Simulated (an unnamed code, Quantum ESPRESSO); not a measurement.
# Ta (001), A15: a film clamped to its substrate

A thin film takes the in-plane lattice of its substrate and is free along the normal. How do the free axis and the stress follow the misfit? The strained cell has c along the film normal; unstrained it is a = 5.2532 Å, b = 5.2532 Å, c = 5.2532 Å, α = 90.00°, β = 90.00°, γ = 90.00°, with 8 atoms. The symmetry of the cell is held, so distortions that would lower it, which this phase may prefer, aren't tested.

Calculated with the unnamed code, PBEsol, PAW files of the set soft_1, cutoff 600 eV, Fermi–Dirac smearing 0.05 eV, k-mesh 8×8×8, no spin polarisation, no spin-orbit coupling.

Relaxed positions at 0 %:

```
atom       x       y       z
  Ta  0.0000  0.0000  0.0000
  Ta  0.5000  0.5000  0.5000
  Ta  0.0000  0.5000  0.2500
  Ta  0.0000  0.5000  0.7500
  Ta  0.2500  0.0000  0.5000
  Ta  0.7500  0.0000  0.5000
  Ta  0.5000  0.7500  0.0000
  Ta  0.5000  0.2500  0.0000
```

```
ε∥ (%)   a (Å)   c (Å)  ε⊥ (%)  σ (GPa, tension positive)
    −3  5.0956  5.4193   3.161                      −9.63
    −2  5.1482  5.3706   2.234                      −5.71
     0  5.2532  5.2532   0.000                       0.00
     1  5.3058  5.1921  −1.164                       2.54
     2  5.3583  5.1256  −2.429                       4.64
     3  5.4108  5.0714  −3.461                       7.12
```

**Question.** A film of this kind shows the reflection with d = c/4 at 2θ = 70.913° (Cu Kα1, λ = 1.5406 Å). What are its in-plane strain and stress?

Least squares with y = y0 + y1 ε + y2 ε² (ε in %) gives ε⊥ = −0.021 + (−1.1229) ε + (−0.0151) ε² and σ = −0.01 + (2.727) ε + (−0.137) ε² GPa. The linear terms put the ratio of free to applied strain at −1.123 and the biaxial modulus at 273 GPa.

Bragg's law gives c = 4λ/(2 sin θ) = 5.3116 Å, so ε⊥ = 1.112 %. Solving the quadratic for the root near zero gives ε∥ = −1.02 % and σ = −2.94 GPa. The run was made at −1 % and its stress is −2.78 GPa.

For a cubic crystal strained in (001), ε⊥/ε∥ = −R with R = 2C12/C11, the modulus is C11 + C12 − 2C12²/C11 = C11(1 + R/2 − R²/2), so C11 = 293 GPa and C12 = 164 GPa.

The negative ε² term means that the crystal stiffens in compression and softens in tension.

The same fit over all rows at other levels or in other programs gives the strain ratio = −1.106 with PBEsol (Quantum ESPRESSO, GBRV).

Wall times in the study that this comes from, which may hold more runs than are used here (cell relaxation, PBEsol, Ta, 8 atoms, k-mesh 8×8×8), on shared hosts:

| program | cutoff | hardware | runs | wall time |
| --- | --- | --- | --- | --- |
| unnamed code | 600 eV | 4 threads of Arm Neoverse V1 | 8 | 47 s to 1.8 min each |

[Logs are printed without paths, hosts, clocks, repeated set-up lines and the standing remarks that a program may print on its own settings, such as how far it seeks lower states.]

[This study's Quantum ESPRESSO runs used version 7.5.]
